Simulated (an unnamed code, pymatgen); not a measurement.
# Indexing a powder pattern

The list is the powder pattern of one crystalline phase, taken with neutrons of λ = 1.225 Å. It contains Au and Lu. Its calculated density is 12.10 g/cm³.

Simulated with pymatgen: kinematic powder neutron diffraction, constant wavelength, bound coherent scattering lengths of natural elements, Lorentz factor 1/(sin² θ cos θ), nuclear scattering alone; isotropic B of 0.56 Å² (Au) and 0.68 Å² (Lu). Listed are all lines between 0° and 75°, the first 6.

2θ in degrees (relative intensity): 27.282 (100), 38.966 (25), 48.220 (64), 56.287 (24), 63.654 (38), 70.577 (10)

**Task.** Index the lines, give the cell and say what the absences tell of the space group.

Take 1/d² = (2 sin θ/λ)² for each line. The values are whole multiples N of one number, 0.018533 Å⁻², so the metric is cubic with N = h² + k² + l².

| 2θ (°) | 1/d² (Å⁻²) | N | hkl | a = d√N (Å) |
| --- | --- | --- | --- | --- |
| 27.282 | 0.14826 | 8 | 220 | 7.3458 |
| 38.966 | 0.29652 | 16 | 400 | 7.3457 |
| 48.220 | 0.44479 | 24 | 422 | 7.3457 |
| 56.287 | 0.59304 | 32 | 440 | 7.3457 |
| 63.654 | 0.74130 | 40 | 620 | 7.3457 |
| 70.577 | 0.88958 | 48 | 444 | 7.3456 |

Cell: a = 7.3457 Å; volume 396.4 Å³.

A caution: the listed lines alone also index on a primitive cell 4 times smaller. The lines that need the cell above are too weak to be listed or lie outside the range, so it follows only from the chemistry or from better data.

In the true cell: All indices obey h, k, l all odd or all even, so the lattice is face-centred (F). The space group sets no further condition on zones or rows. Absences alone leave F23, Fm-3, F432, F-43m and Fm-3m; intensities must choose among them. The listed lines don't settle it: they also obey conditions that the true group lacks (for one, 0kl: k+l=4n; hhl: l=2n), since the lines that break them are weak, overlapped or out of range. Groups such as Fd-3c, F-43c, Fm-3c, Fd-3, Fd-3m, F4_132, Ia-3d and I-43d, each with conditions of its own, can't be excluded from this list.

The cell's mass is ρV/1.6605 = 2887 u, which 4 × Lu3Au (721.87 u each) matches.

The pattern was computed from this structure, Lu₃Au, Fm-3m (no. 225):

```csv
site,atom,x,y,z
4a,Au,0,0,0
4b,Lu,1/2,0,0
8c,Lu,1/4,1/4,3/4
```

A made-up structure: cell and coordinates come from a PBE relaxation of a made-up starting structure.

What the underlying runs cost (Lu3Au), all on 4 threads of Intel Xeon Platinum 8375C at 2.90GHz (Ice Lake), shared host:

| program | run | level | atoms | k-mesh | cutoff | wall time |
| --- | --- | --- | --- | --- | --- | --- |
| pymatgen | neutron powder pattern | – | – | – | – | 1.2 s |
| unnamed code | cell relaxation | PBE | 4 | 6×6×6 | 420 eV | 5 s |

[Logs are printed without paths, hosts, clocks, repeated set-up lines and the standing remarks that a program may print on its own settings, such as how far it seeks lower states.]

[A formula made up here can match a known compound.]
